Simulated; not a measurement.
# Simulated STM of Rh(531)

Aim: Tersoff-Hamann images and vacuum spectra of Rh(531).

Main program and level: unnamed code; plane-wave DFT, PBE, built-in PAW, in the first sound run; inputs show where later runs differ.

## 1. Set-up

The cell holds 11 atoms: 11 Rh. Its edges and angles: a = 4.654 Å, b = 4.654 Å, c = 23.423 Å, α = 90.0°, β = 90.0°, γ = 99.6°. Vacuum lies along c.

## 2. Relaxing the slab

The structure is relaxed first, because levels and dipoles at a surface follow the positions of the outer atoms.

Contents of input.yaml:

```yaml
crystal:
  lattice:
    - [4.65403051, 0.0, 0.0]
    - [-0.77567175, 4.58893597, 0.0]
    - [0.0, 0.0, 23.4231723359]
  atoms:
    - { symbol: Rh, position: [0.77142857, 0.62857143, 0.3628885054] }
    - { symbol: Rh, position: [0.02857143, 0.17142857, 0.3903108043] }
    - { symbol: Rh, position: [0.28571429, 0.71428571, 0.4177331032] }
    - { symbol: Rh, position: [0.54285714, 0.25714286, 0.4451554021] }
    - { symbol: Rh, position: [0.8, 0.8, 0.4725777011] }
    - { symbol: Rh, position: [0.05714286, 0.34285714, 0.5] }
    - { symbol: Rh, position: [0.31428571, 0.88571429, 0.5274222989] }
    - { symbol: Rh, position: [0.57142857, 0.42857143, 0.5548445979] }
    - { symbol: Rh, position: [0.82857143, 0.97142857, 0.5822668968] }
    - { symbol: Rh, position: [0.08571429, 0.51428571, 0.6096891957] }
    - { symbol: Rh, position: [0.34285714, 0.05714286, 0.6371114946] }
kpoints:
  mp_grid: { grid: [6, 6, 1] }
hamiltonian:
  xc: pbe
scf:
  occupations: { method: fermi_dirac, width: 0.1 }
  convergence: { dr2_threshold: 1.0e-08 }
efield:
  axis: 3
  dipole_correction: true
  ramp_position: 0.97
  ramp_width: 0.06
relax:
  f_tol: 0.015
  max_steps: 90
  constraints: [{ sites: [0, 1, 2] }]
output:
  write_potential: true
  write_density: true
  volumetric_format: npy
```

Launch:

```bash
$ dft run input.yaml --threads 4 --pin off --max-ram 6144MiB --backend cpu --events-out ev --progress --plain --runs-dir out
```

Numbers of over 12 decimals in the logs are rounded to 6 here.

The log of the run:

```text
Engine: dft, aarch64-unknown-linux-gnu
Pseudopotentials: kind: paw
Pseudopotential: Rh, paw, valence charge 17, recommended cutoff 420 eV (normal), Rh.paw
Functional definition: PBE
  parameter kappa = 0.804
  parameter beta = 0.066725
  exchange = pbe_x(kappa = kappa, mu = beta*pi^2/3)
  correlation = pbe_c(beta = beta)
Crystal: 11 atoms, lattice volume = 500.250 Å³
Basis set: ecut = 420 eV, 9759 PW (Γ), exchange–correlation on 64×64×320 points (8 copies of the dense FFT grid, shifted against one another)
Bands: 113, of which v1, the nominal top of the filled ones, is band 94 counted from 1 (93 counted from 0)
Symmetry: 1 space group operations
k-points: 20 of 36 (time reversal used)
Non-local potential: Rh, projectors of the file, l = 0: 3, l = 1: 2, l = 2: 2, l = 3: 1
PAW form: soft (Blöchl's): semilocal exchange-correlation on the pseudo side does not see the compensation charge
PAW one-centre angular grid: Rh, 590 points (default); XC on 64 Gauss nodes
Initial density: superposition of atomic densities (neutral atoms: chi_scale 0, normalization atom), corrected by the library's trained network
Initial wavefunctions: pseudopotential atomic-orbital guess
Functional: x = pbe(κ = 0.804, μ = 0.219515), c = pbe(β = 0.066725)
SCF iter   1: F=—  HF=-70425.183008 eV  |F-HF|=—  |Δ(HF+E_count)|=         —  Δρ=6.39e-3  dr2=2.62e-1  ethr=1.77e-3  p=-0.000 e·Å  D=-1.16e-10 V/Å  ΔV_dip=0.00 eV  dr2_dipole=8.19e-9  V_vac-E_F(+/−)=4.40/4.40 eV  ⟨swp⟩=8.1  Hψ=10197  notcnv=0  defer=27
efield: sawtooth ramp at fractional position 0.9700 (set: `efield.ramp_position`, or a place that a band, a saddle search or an elastic batch's reference lends), width 0.0600; the density the first Hamiltonian is built on has a dipole p = -0.000 e·Å; the dipole correction subtracts the counter field D = -1.16e-10 V/Å, which shifts the + side's vacuum level by +0.00 eV against the − side's; the planar-averaged density in the ramp window peaks in size at 1.4e-5 e/Å³
preconditioner: auto → LDOS  [metal: Δε(μ)=0.017 eV  Ē_g=5.003 eV  σ=0.100 eV  W_gap=0.04  n_scr=104 (ndim 8)  ℏωp=16.5 eV  f_vac=0.620  D(μ)=20.35/eV (n_scr^D=144)  β→1.0]
SCF iter   2: F=—  HF=-70425.177985 eV  |F-HF|=—  |Δ(HF+E_count)|=   5.02e-3  Δρ=2.96e-3  dr2=2.84e-2  ethr=1.40e-4  p=0.000 e·Å  D=1.10e-5 V/Å  ΔV_dip=-0.00 eV  dr2_dipole=1.19e-7  V_vac-E_F(+/−)=4.51/4.52 eV  ⟨swp⟩=2.8  Hψ=3638  notcnv=0  defer=49
SCF iter   3: F=—  HF=-70425.175704 eV  |F-HF|=—  |Δ(HF+E_count)|=   2.28e-3  Δρ=1.18e-3  dr2=1.05e-2  ethr=1.52e-5  p=-0.000 e·Å  D=-2.69e-6 V/Å  ΔV_dip=0.00 eV  dr2_dipole=1.59e-7  V_vac-E_F(+/−)=4.51/4.51 eV  ⟨swp⟩=2.4  Hψ=3937  notcnv=0  defer=49
SCF iter   4: F=—  HF=-70425.174680 eV  |F-HF|=—  |Δ(HF+E_count)|=   1.02e-3  Δρ=5.25e-4  dr2=1.10e-3  ethr=5.59e-6  p=0.000 e·Å  D=2.94e-6 V/Å  ΔV_dip=-0.00 eV  dr2_dipole=1.69e-8  V_vac-E_F(+/−)=4.52/4.52 eV  ⟨swp⟩=2.0  Hψ=3186  notcnv=0  defer=49
SCF iter   5: F=—  HF=-70425.174596 eV  |F-HF|=—  |Δ(HF+E_count)|=   8.46e-5  Δρ=1.29e-4  dr2=1.20e-4  ethr=5.87e-7  p=0.000 e·Å  D=4.71e-7 V/Å  ΔV_dip=-0.00 eV  dr2_dipole=5.59e-9  V_vac-E_F(+/−)=4.52/4.52 eV  ⟨swp⟩=2.0  Hψ=3222  notcnv=0  defer=49
SCF iter   6: F=—  HF=-70425.174647 eV  |F-HF|=—  |Δ(HF+E_count)|=   5.13e-5  Δρ=3.00e-5  dr2=5.79e-6  ethr=6.43e-8  p=0.000 e·Å  D=1.04e-6 V/Å  ΔV_dip=-0.00 eV  dr2_dipole=1.62e-9  V_vac-E_F(+/−)=4.52/4.52 eV  ⟨swp⟩=2.1  Hψ=3716  notcnv=0  defer=49
SCF iter   7: F=—  HF=-70425.175178 eV  |F-HF|=—  |Δ(HF+E_count)|=   5.31e-4  Δρ=8.75e-6  dr2=8.55e-7  ethr=3.09e-9  p=0.000 e·Å  D=2.13e-8 V/Å  ΔV_dip=-0.00 eV  dr2_dipole=7.39e-11  V_vac-E_F(+/−)=4.52/4.52 eV  ⟨swp⟩=2.0  Hψ=3352  notcnv=0  defer=47
SCF iter   8: F=—  HF=-70425.175179 eV  |F-HF|=—  |Δ(HF+E_count)|=   8.02e-7  Δρ=3.23e-6  dr2=7.02e-8  ethr=4.57e-10  p=0.000 e·Å  D=3.16e-7 V/Å  ΔV_dip=-0.00 eV  dr2_dipole=1.72e-10  V_vac-E_F(+/−)=4.51/4.51 eV  ⟨swp⟩=2.1  Hψ=3307  notcnv=0  defer=47
SCF iter   9: F=-70425.175179 eV  HF=-70425.175179 eV  |F-HF|=7.68e-8  |Δ(HF+E_count)|=   2.75e-7  Δρ=1.14e-6  dr2=6.26e-9  ethr=5.35e-12  p=0.000 e·Å  D=1.49e-8 V/Å  ΔV_dip=-0.00 eV  dr2_dipole=7.54e-12  V_vac-E_F(+/−)=4.51/4.51 eV  ⟨swp⟩=10.0  Hψ=16676  notcnv=0
SCF 1 converged in 9 iterations: F = -70425.175179 eV  dr2 = 6.26e-9
  greatest PAW one-centre occupation: 1.000 electrons in one spin orbital (limit 2), on the Rh atom at site 4 (counted from 0), in its partial waves of l = 0
relax step   1: F+E_penalty+E_count = -70425.17517947 eV  Δ(F+E_penalty+E_count) = +0.000e0 eV  max|allowed force component| = 1.011e0 eV/Å  Δτ_max = 0.0000 Å  (9 SCF iters, accepted)
Initial density: handed on by an earlier stage of this run
Initial wavefunctions: those handed on with the density
SCF iter   1: F=—  HF=-70425.418903 eV  |F-HF|=—  |Δ(HF+E_count)|=         —  Δρ=1.73e-2  dr2=6.00e0  ethr=3.10e-3  p=0.000 e·Å  D=9.15e-7 V/Å  ΔV_dip=-0.00 eV  dr2_dipole=1.52e0  V_vac-E_F(+/−)=4.48/4.48 eV  ⟨swp⟩=4.0  Hψ=4798  notcnv=0  defer=48
efield: sawtooth ramp at fractional position 0.9700 (set: `efield.ramp_position`, or a place that a band, a saddle search or an elastic batch's reference lends), width 0.0600; the density the first Hamiltonian is built on has a dipole p = 0.000 e·Å; the dipole correction subtracts the counter field D = 9.15e-7 V/Å, which shifts the + side's vacuum level by -0.00 eV against the − side's; the planar-averaged density in the ramp window peaks in size at 4.2e-6 e/Å³
preconditioner: auto → LDOS  [metal: Δε(μ)=0.019 eV  Ē_g=5.128 eV  σ=0.100 eV  W_gap=0.05  n_scr=104 (ndim 8)  ℏωp=16.5 eV  f_vac=0.626  D(μ)=19.89/eV (n_scr^D=142)  β→1.0]
SCF iter   2: F=—  HF=-70425.294034 eV  |F-HF|=—  |Δ(HF+E_count)|=   1.25e-1  Δρ=5.89e-3  dr2=1.34e-1  ethr=3.10e-3  p=0.001 e·Å  D=2.66e-4 V/Å  ΔV_dip=-0.01 eV  dr2_dipole=5.97e-3  V_vac-E_F(+/−)=4.48/4.48 eV  ⟨swp⟩=2.2  Hψ=2764  notcnv=0  defer=45
SCF iter   3: F=—  HF=-70425.302396 eV  |F-HF|=—  |Δ(HF+E_count)|=   8.36e-3  Δρ=3.08e-3  dr2=4.33e-2  ethr=7.19e-5  p=-0.001 e·Å  D=-2.00e-4 V/Å  ΔV_dip=0.00 eV  dr2_dipole=6.87e-4  V_vac-E_F(+/−)=4.48/4.48 eV  ⟨swp⟩=3.0  Hψ=4916  notcnv=0  defer=45
SCF iter   4: F=—  HF=-70425.294659 eV  |F-HF|=—  |Δ(HF+E_count)|=   7.74e-3  Δρ=7.33e-4  dr2=6.11e-3  ethr=2.31e-5  p=-0.005 e·Å  D=-1.91e-3 V/Å  ΔV_dip=0.04 eV  dr2_dipole=1.25e-5  V_vac-E_F(+/−)=4.52/4.47 eV  ⟨swp⟩=2.0  Hψ=3244  notcnv=0  defer=45
[...]
SCF iter   5: F=—  HF=-70425.314167 eV  |F-HF|=—  |Δ(HF+E_count)|=   8.03e-5  Δρ=7.20e-5  dr2=4.60e-5  ethr=1.58e-7  p=-0.008 e·Å  D=-3.01e-3 V/Å  ΔV_dip=0.07 eV  dr2_dipole=1.11e-7  V_vac-E_F(+/−)=4.54/4.47 eV  ⟨swp⟩=2.0  Hψ=3245  notcnv=0  defer=48
SCF iter   6: F=—  HF=-70425.314175 eV  |F-HF|=—  |Δ(HF+E_count)|=   8.23e-6  Δρ=1.49e-5  dr2=1.31e-6  ethr=2.46e-8  p=-0.008 e·Å  D=-2.97e-3 V/Å  ΔV_dip=0.07 eV  dr2_dipole=7.37e-8  V_vac-E_F(+/−)=4.54/4.47 eV  ⟨swp⟩=2.0  Hψ=3269  notcnv=0  defer=48
SCF iter   7: F=—  HF=-70425.314691 eV  |F-HF|=—  |Δ(HF+E_count)|=   5.16e-4  Δρ=6.02e-6  dr2=2.90e-7  ethr=7.00e-10  p=-0.008 e·Å  D=-2.95e-3 V/Å  ΔV_dip=0.07 eV  dr2_dipole=2.95e-9  V_vac-E_F(+/−)=4.54/4.47 eV  ⟨swp⟩=3.6  Hψ=4984  notcnv=0  defer=48
SCF iter   8: F=—  HF=-70425.314692 eV  |F-HF|=—  |Δ(HF+E_count)|=   7.33e-7  Δρ=2.15e-6  dr2=4.34e-8  ethr=1.55e-10  p=-0.008 e·Å  D=-2.94e-3 V/Å  ΔV_dip=0.07 eV  dr2_dipole=6.59e-12  V_vac-E_F(+/−)=4.54/4.47 eV  ⟨swp⟩=2.0  Hψ=3196  notcnv=0  defer=48
SCF iter   9: F=-70425.314692 eV  HF=-70425.314692 eV  |F-HF|=3.67e-8  |Δ(HF+E_count)|=   2.10e-7  Δρ=8.37e-7  dr2=5.29e-9  ethr=5.35e-12  p=-0.008 e·Å  D=-2.93e-3 V/Å  ΔV_dip=0.07 eV  dr2_dipole=2.20e-11  V_vac-E_F(+/−)=4.54/4.47 eV  ⟨swp⟩=9.8  Hψ=15699  notcnv=0
SCF 3 converged in 9 iterations: F = -70425.314692 eV  dr2 = 5.29e-9
relax step   3: F+E_penalty+E_count = -70425.31469235 eV  Δ(F+E_penalty+E_count) = -1.848e-2 eV  max|allowed force component| = 3.249e-2 eV/Å  Δτ_max = 0.0492 Å  (9 SCF iters, accepted)
SCF iter   1: F=—  HF=-70425.314438 eV  |F-HF|=—  |Δ(HF+E_count)|=         —  Δρ=3.10e-4  dr2=3.33e-4  ethr=1.82e-5  p=-0.008 e·Å  D=-2.93e-3 V/Å  ΔV_dip=0.07 eV  dr2_dipole=3.13e-5  V_vac-E_F(+/−)=4.54/4.47 eV  ⟨swp⟩=2.0  Hψ=3095  notcnv=0  defer=48
efield: sawtooth ramp at fractional position 0.9700 (set: `efield.ramp_position`, or a place that a band, a saddle search or an elastic batch's reference lends), width 0.0600; the density the first Hamiltonian is built on has a dipole p = -0.008 e·Å; the dipole correction subtracts the counter field D = -2.93e-3 V/Å, which shifts the + side's vacuum level by +0.07 eV against the − side's; the planar-averaged density in the ramp window peaks in size at 4.1e-6 e/Å³
preconditioner: auto → LDOS  [metal: Δε(μ)=0.005 eV  Ē_g=5.091 eV  σ=0.100 eV  W_gap=0.01  n_scr=104 (ndim 8)  ℏωp=16.5 eV  f_vac=0.625  D(μ)=19.78/eV (n_scr^D=142)  β→1.0]
SCF iter   2: F=—  HF=-70425.314437 eV  |F-HF|=—  |Δ(HF+E_count)|=   1.89e-6  Δρ=1.37e-4  dr2=5.55e-5  ethr=1.78e-7  p=-0.008 e·Å  D=-2.88e-3 V/Å  ΔV_dip=0.07 eV  dr2_dipole=2.76e-6  V_vac-E_F(+/−)=4.53/4.47 eV  ⟨swp⟩=2.9  Hψ=5500  notcnv=0  defer=48
SCF iter   3: F=—  HF=-70425.314416 eV  |F-HF|=—  |Δ(HF+E_count)|=   2.06e-5  Δρ=4.70e-5  dr2=1.22e-5  ethr=2.97e-8  p=-0.008 e·Å  D=-2.86e-3 V/Å  ΔV_dip=0.07 eV  dr2_dipole=1.07e-6  V_vac-E_F(+/−)=4.53/4.47 eV  ⟨swp⟩=2.1  Hψ=3790  notcnv=0  defer=48
SCF iter   4: F=—  HF=-70425.314944 eV  |F-HF|=—  |Δ(HF+E_count)|=   5.28e-4  Δρ=1.23e-5  dr2=9.70e-7  ethr=6.50e-9  p=-0.008 e·Å  D=-2.86e-3 V/Å  ΔV_dip=0.07 eV  dr2_dipole=3.61e-9  V_vac-E_F(+/−)=4.53/4.47 eV  ⟨swp⟩=2.0  Hψ=3306  notcnv=0  defer=48
SCF iter   5: F=—  HF=-70425.314944 eV  |F-HF|=—  |Δ(HF+E_count)|=   4.99e-7  Δρ=5.37e-6  dr2=3.18e-7  ethr=5.19e-10  p=-0.008 e·Å  D=-2.86e-3 V/Å  ΔV_dip=0.07 eV  dr2_dipole=2.31e-8  V_vac-E_F(+/−)=4.53/4.47 eV  ⟨swp⟩=3.0  Hψ=4406  notcnv=0  defer=48
SCF iter   6: F=—  HF=-70425.314944 eV  |F-HF|=—  |Δ(HF+E_count)|=   3.46e-7  Δρ=1.96e-6  dr2=3.45e-8  ethr=1.70e-10  p=-0.008 e·Å  D=-2.86e-3 V/Å  ΔV_dip=0.07 eV  dr2_dipole=2.52e-9  V_vac-E_F(+/−)=4.53/4.47 eV  ⟨swp⟩=1.9  Hψ=3111  notcnv=0  defer=48
SCF iter   7: F=-70425.314945 eV  HF=-70425.314945 eV  |F-HF|=2.62e-8  |Δ(HF+E_count)|=   1.06e-7  Δρ=5.45e-7  dr2=1.76e-9  ethr=5.35e-12  p=-0.008 e·Å  D=-2.86e-3 V/Å  ΔV_dip=0.07 eV  dr2_dipole=3.61e-11  V_vac-E_F(+/−)=4.53/4.47 eV  ⟨swp⟩=9.2  Hψ=15342  notcnv=0
SCF 4 converged in 7 iterations: F = -70425.314945 eV  dr2 = 1.76e-9
relax step   4: F+E_penalty+E_count = -70425.31494454 eV  Δ(F+E_penalty+E_count) = -2.522e-4 eV  max|allowed force component| = 1.104e-2 eV/Å  Δτ_max = 0.0038 Å  (7 SCF iters, accepted)
NSCF: frozen V_eff on 20 k-points
the band table was solved once a step of the walk had ended and its energy, with any forces and stress, was formed, with the checks that follow a solve (11900 applications of the Hamiltonian). They found nothing against the state; the energy, forces and stress were not computed again (output.eigenvalues in the input reference)
SCF converged after 7 iterations
Free energy (F): -70425.314945 eV
Harris-Foulkes:  -70425.314945 eV  (|F-HF|=2.62e-8)
Internal energy: -70424.658752 eV  (E = F + TS)
E sigma→0 (E₀):  -70424.986848 eV
Entropy (-TS):   -0.656193 eV (-59.654 meV/atom)
Fermi energy:    3.611455 eV
Dipole field:    D = -0.002861 V/Å  (p = -0.007911 e·Å, saw-weighted, corrected)
Work function:   Φ+ = 4.5339 eV   Φ− = 4.4668 eV
Levels:          The Fermi level and band energies are counted from a zero that moves with the ramp; work functions are not
--- Per-component energies (eV) ---
  E_band       = -4384.163782
  E_kinetic    = 6297.029218
  E_local      = -301299.158417  (includes V_loc(G=0)·N_el)
  E_nonlocal   = 3915.172181
  E_hartree    = 146371.265245
  E_xc         = -2430.089363
  E_vxc        = -3049.104812  (∫ρ·V_xc dr)
  E_paw        = -39461.454490  (= ΣΔE_a)
  E_vpaw       = -2990.615037  (= ΣTr[D̂ρ^β])
  E_aug_tail   = 0.009424  (compensation charges beyond the density's cutoff)
  E_efield     = 0.000011  (sawtooth field / dipole correction)
  E_vefield    = -0.023413  (∫n·V_field dr)
  E_ewald      = 116182.567438
  E_smearing   = -0.656193  (= −TS)
  E_closure    = -0.000000  (closes the sum)
  Σ components = -70425.314945   (vs F -70425.314945, Δ=0.00e0)
--- Forces (eV/Å), atoms counted from 1 ---
  atom   1  Rh     0.11588304     0.09252123     0.60625089
  atom   2  Rh    -0.06104348     0.00658281    -0.08857144
  atom   3  Rh    -0.05307948    -0.10103105    -0.51748484
  atom   4  Rh    -0.00056564     0.00071274    -0.01104477
  atom   5  Rh    -0.00080248     0.00208357     0.00272274
  atom   6  Rh     0.00008800     0.00105199     0.00962656
  atom   7  Rh     0.00043975    -0.00232389    -0.00004172
  atom   8  Rh    -0.00152286     0.00196733     0.00706727
  atom   9  Rh     0.00305796    -0.00208747    -0.00635066
  atom  10  Rh     0.00130179    -0.00695478    -0.00006514
  atom  11  Rh    -0.00376439     0.00747826    -0.00210757
  max |Σ_I F_I| component: 7.78e-6 eV/Å
--- Band table (eV; the first three rows and the last of 20) ---
  k-point 0: bands = [... 90 lower, 3.1868, 3.2417, 3.3268, 3.5045, 3.6268, 3.7800, 3.8794, 3.9645, ... 15 higher]
  k-point 1: bands = [... 90 lower, 3.1029, 3.3008, 3.4653, 3.5166, 3.7161, 3.8314, 3.8453, 3.9853, ... 15 higher]
  k-point 2: bands = [... 90 lower, 3.1900, 3.3435, 3.4774, 3.6179, 3.7414, 3.7934, 3.8541, 3.9859, ... 15 higher]
  k-point 19: bands = [... 90 lower, 3.6817, 3.7651, 3.8745, 3.9325, 3.9462, 3.9717, 4.0455, 4.1195, ... 15 higher]
--- Relaxed structure (4 steps of the walk, 4 accepted, 0 SCFs on fresh bases) ---
  F+E_penalty+E_count = -70425.31494454 eV   max|allowed force component| = 1.104e-2 eV/Å
  atoms:
    - { symbol: Rh, position: [0.771429, 0.62857143, 0.362889] }
    - { symbol: Rh, position: [0.02857143, 0.17142857, 0.3903108043] }
    - { symbol: Rh, position: [0.28571429, 0.714286, 0.417733] }
    - { symbol: Rh, position: [0.541504, 0.250545, 0.441136] }
    - { symbol: Rh, position: [0.798568, 0.794987, 0.469352] }
    - { symbol: Rh, position: [0.057323, 0.340837, 0.498397] }
    - { symbol: Rh, position: [0.317334, 0.888765, 0.526481] }
    - { symbol: Rh, position: [0.575789, 0.434666, 0.554709] }
    - { symbol: Rh, position: [0.829217, 0.969818, 0.581266] }
    - { symbol: Rh, position: [0.089435, 0.513474, 0.606218] }
    - { symbol: Rh, position: [0.341811, 0.055218, 0.630940] }
```

Elapsed: 2.4 min, on 4 threads of Arm Neoverse V1, shared host; peak memory 1.7 GiB.

The steps of the relaxation:

```csv
step,energy less that of the first step (eV),largest force component (eV/Å)
1,0.0000,1.0115
2,-0.1210,0.6014
3,-0.1395,0.0325
4,-0.1398,0.0110
```

The atoms that moved most (Å):

```csv
atom,dx,dy,dz,length
Rh11,-0.003,-0.009,-0.145,0.145
Rh4,-0.001,-0.030,-0.094,0.099
Rh10,0.018,-0.004,-0.081,0.083
Rh5,-0.003,-0.023,-0.076,0.079
Rh6,0.002,-0.009,-0.038,0.039
Rh8,0.016,0.028,-0.003,0.032
Rh7,0.012,0.014,-0.022,0.029
Rh9,0.004,-0.007,-0.023,0.025
```

Numbers from this step:

```
energy at zero smearing        : -70424.9868 eV
work function, upper face      : 4.534 eV
work function, lower face      : 4.467 eV
dipole along the normal        : -0.007911 e·Å
step between the vacuum levels : 0.06703 eV
```

The relaxation took 4 steps and lowered the energy by 0.14 eV; the largest force on the free atoms ends at 0.011 eV/Å.

The work function of the upper face is 4.53 eV.

(Continued in part 2 of 3.)

[Logs are printed without paths, hosts, clocks, repeated set-up lines and the standing remarks that a program may print on its own settings, such as how far it seeks lower states.]

[Hosts, paths, dates, database ids (printed as entryN), source tags and the programs' standing remarks are cut or masked in the printed files.]
